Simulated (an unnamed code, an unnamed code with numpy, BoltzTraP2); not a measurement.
# K3TeBr (invented, antiperovskite type): deformation potentials from strained cells, part 2 of 2

Aim: how do the band edges of K3TeBr (invented, antiperovskite type) move and split under small strains? The cell was relaxed beforehand at this level; its volume lies 30.7 % under that of the starting entry.

unnamed code; DFT LDA, scalar-relativistic, plane waves, PAW.

So far. Step 6 (Strained cell: along z, +0.5 %): At this level the gap is 1.65 eV on the k-mesh of the self-consistent run, which can miss the band edges. Step 7 (Strained cell: along z, -0.5 %): The run ends at a pressure of 0.06 GPa.

## 8. Strained cell: shear along [111], +0.5 %

A shear along [111] gives the trigonal potential and C44.

The cell differs from the one that the last finished run ended in (c 6.323 → 6.355 Å, α 90.0 → 89.4°, β 90.0 → 89.4°, γ 90.0 → 89.4°).

Contents of input.yaml:

```yaml
crystal:
  lattice:
    - [6.3551846791, 0.0317759234, 0.0317759234]
    - [0.0317759234, 6.3551846791, 0.0317759234]
    - [0.0317759234, 0.0317759234, 6.3551846791]
  atoms:
    - { symbol: Br, position: [0.0, 0.0, 0.0] }
    - { symbol: Te, position: [0.5, 0.5, 0.5] }
    - { symbol: K, position: [0.5, 0.5, 0.0] }
    - { symbol: K, position: [0.5, 0.0, 0.5] }
    - { symbol: K, position: [0.0, 0.5, 0.5] }
kpoints:
  mp_grid: { grid: [4, 4, 4] }
hamiltonian:
  xc: lda
scf:
  occupations: { method: gaussian, width: 0.01 }
  n_extra_bands: 9
output:
  forces: true
  stress: true
  eigenvalues: true
  eigenstates: { kpoints: [[0.0, 0.0, 0.0], [0.0, 0.0, 0.0]] }
  write_potential: true
  volumetric_format: npy
```

Run with:

```
dft run input.yaml --threads 4 --pin off --max-ram 9216MiB --backend cpu --events-out ev --progress --plain --runs-dir out
```

Numbers of over 12 decimals in the logs are rounded to 6 here.

Output:

```text
[...]
Crystal: 5 atoms, lattice volume = 256.656 Å³
Basis set: ecut = 420 eV, 4999 PW (Γ)
Bands: 34, of which v1, the nominal top of the filled ones, is band 25 counted from 1 (24 counted from 0)
Symmetry: 12 space group operations
[...]
k-points: 13 of 64
[...]
k-point 0: bands = [... 21 lower, -0.0996, 1.1265, 1.1390, 1.1390, 2.7859, 4.8764, 4.8764, 5.4853, ... 5 higher]
  k-point 1: bands = [... 21 lower, -0.0940, 0.6722, 1.0804, 1.0863, 3.2932, 4.9880, 5.1484, 5.6095, ... 5 higher]
  k-point 2: bands = [... 21 lower, -0.0861, 0.2986, 1.0312, 1.0349, 4.2302, 4.3468, 5.6516, 5.7578, ... 5 higher]
  k-point 12: bands = [... 21 lower, -0.1667, 0.2255, 0.2528, 0.2528, 5.4946, 5.5052, 5.5657, 5.5657, ... 5 higher]
[key lines of the parts left out:]
SCF converged after 7 iterations
Free energy (F): -14014.833939 eV
Fermi energy:    1.962431 eV
P = ⅓ Tr σ = -0.0005 GPa (-0.005 kbar)
```

The job ended after 1.1 s (4 threads of AMD EPYC 9R45, shared host; peak memory 0.62 GiB; 3.7 s of CPU time).

From the run's Fermi level; bands 1 to 25 are filled. Levels at the listed points:

```tsv
k1	k2	k3	band 23 (eV)	band 24 (eV)	band 25 (eV)	band 26 (eV)	band 27 (eV)	band 28 (eV)
0	0	0	-0.8359	-0.8235	-0.8235	0.8234	2.914	2.914
0	0	0	-0.8359	-0.8235	-0.8235	0.8234	2.914	2.914
```

The run ends at a pressure of 0.00 GPa.

## 9. Strained cell: shear along [111], -0.5 %

The opposite sign, so that central differences cancel the even orders.

The cell differs from the one that the last finished run ended in (α 89.4 → 90.6°, β 89.4 → 90.6°, γ 89.4 → 90.6°).

Edit input.yaml of step 8 so:

```diff
@@ -2,5 +2,5 @@
   lattice:
-    - [6.3551846791, 0.0317759234, 0.0317759234]
-    - [0.0317759234, 6.3551846791, 0.0317759234]
-    - [0.0317759234, 0.0317759234, 6.3551846791]
+    - [6.3551846791, -0.0317759234, -0.0317759234]
+    - [-0.0317759234, 6.3551846791, -0.0317759234]
+    - [-0.0317759234, -0.0317759234, 6.3551846791]
   atoms:
```

Output:

```text
[...]
Crystal: 5 atoms, lattice volume = 256.656 Å³
Basis set: ecut = 420 eV, 4999 PW (Γ)
Bands: 34, of which v1, the nominal top of the filled ones, is band 25 counted from 1 (24 counted from 0)
Symmetry: 12 space group operations
[...]
k-points: 13 of 64
[...]
k-point 0: bands = [... 21 lower, -0.1017, 1.1304, 1.1304, 1.1436, 2.7859, 4.8764, 4.8764, 5.4924, ... 5 higher]
  k-point 1: bands = [... 21 lower, -0.0942, 0.6722, 1.0802, 1.0866, 3.2932, 4.9880, 5.1484, 5.6114, ... 5 higher]
  k-point 2: bands = [... 21 lower, -0.0863, 0.2986, 1.0311, 1.0350, 4.2301, 4.3469, 5.6516, 5.7602, ... 5 higher]
  k-point 12: bands = [... 21 lower, -0.1661, 0.2346, 0.2346, 0.2620, 5.5054, 5.5178, 5.5178, 5.5905, ... 5 higher]
[key lines of the parts left out:]
SCF converged after 7 iterations
Free energy (F): -14014.833930 eV
Fermi energy:    1.964745 eV
P = ⅓ Tr σ = -0.0005 GPa (-0.005 kbar)
```

The job ended after 1.1 s (4 threads; peak memory 0.6 GiB).

From the run's Fermi level; bands 1 to 25 are filled. Levels at the listed points:

```tsv
k1	k2	k3	band 23 (eV)	band 24 (eV)	band 25 (eV)	band 26 (eV)	band 27 (eV)	band 28 (eV)
0	0	0	-0.8343	-0.8343	-0.8211	0.8211	2.912	2.912
0	0	0	-0.8343	-0.8343	-0.8211	0.8211	2.912	2.912
```

The run ends at a pressure of 0.00 GPa.

## 10. Deformation potentials

Levels of different cells share no zero. Differences between bands need none; single edges are taken against the potential at the nuclei and a deep semicore band.

This step: DFT LDA, scalar-relativistic, plane waves, PAW (unnamed code with numpy post-processing).

Numbers from this step:

```
bulk modulus                            : 10.7 GPa
conduction volume potential             : 0.099 eV, from the deepest semicore band
valence volume potential                : -0.451 eV, from the deepest semicore band
C11                                     : 31.2 GPa
C12                                     : 0.5 GPa
C44                                     : 1.2 GPa
shear deformation potential b           : -1.075 eV (Bir-Pikus, valence band at Γ)
shear deformation potential d           : -0.494 eV (Bir-Pikus, valence band at Γ)
effective acoustic potentials           : 0.1, 1.98 eV, electrons and holes, as the scattering model takes them: the volume part, with a shear part where a uniaxial potential or b and d were obtained; below cubic symmetry the r.m.s. over the strain directions that were run, each counted once
volume deformation potential of the gap : 0.55 eV, dE_gap/dlnV
pressure coefficient of the gap         : -51.2 meV/GPa
```

Central differences at +-0.005; hydro per unit volume strain; trig: xy = yz = xz; mean over a degenerate set; potential at the nuclei: smooth potential under a Gaussian of 0.2 Å, mean over atoms; neither reference gives absolute potentials. Deformation, by row:

```tsv
strain	band	point	kx (Å⁻¹)	ky (Å⁻¹)	kz (Å⁻¹)	dE/d(strain), from the electrostatic potential at the nuclei (eV)	the same from the deepest semicore band (eV)	lowest branch less the mean (eV)	highest branch less the mean (eV)
hydro	conduction	Γ	0	0	0	0.726	0.099	-	-
hydro	valence	Γ	0	0	0	0.176	-0.451	0	0
zz	conduction	Γ	0	0	0	0.728	0.104	-	-
zz	valence	Γ	0	0	0	0.177	-0.446	-2.15	1.075
trig	conduction	Γ	0	0	0	0.001	0	-	-
trig	valence	Γ	0	0	0	-0.002	-0.003	-1.711	0.856
```

One per cent more volume, by uniform scaling, moves the gap of 1.65 eV by +6 meV.

## 11. Outcome

| Property | Result |
| --- | --- |
| bulk modulus | 10.7 GPa |
| conduction volume potential | 0.099 eV, from the deepest semicore band |
| valence volume potential | -0.451 eV, from the deepest semicore band |
| C11 | 31.2 GPa |
| C12 | 0.5 GPa |
| C44 | 1.2 GPa |
| shear deformation potential b | -1.075 eV (Bir-Pikus, valence band at Γ) |
| shear deformation potential d | -0.494 eV (Bir-Pikus, valence band at Γ) |
| effective acoustic potentials | 0.1, 1.98 eV, electrons and holes, as the scattering model takes them: the volume part, with a shear part where a uniaxial potential or b and d were obtained; below cubic symmetry the r.m.s. over the strain directions that were run, each counted once |
| volume deformation potential of the gap | 0.55 eV, dE_gap/dlnV |
| pressure coefficient of the gap | -51.2 meV/GPa |

The gap changes by 0.55 eV per unit of uniform volume strain, and by -51 meV per GPa of hydrostatic pressure. Uniform shrinking of the cell narrows the gap. Differences between bands need no reference. Shifts of a single edge depend on the reference, and neither one used here is absolute. Spin–orbit coupling is left out, which can shift and split bands of the heavier elements. The structure was built on a prototype and is not known to exist; its stability against other structures was not tested. A zone-centre mode is imaginary: this structure is unstable and would distort.

[Launcher and loader lines and one remark on files are left out of these logs.]

[Logs are printed without paths, hosts, clocks, repeated set-up lines and the standing remarks that a program may print on its own settings, such as how far it seeks lower states.]

[Hosts, paths, dates, database ids (printed as entryN), source tags and the programs' standing remarks are cut or masked in the printed files.]
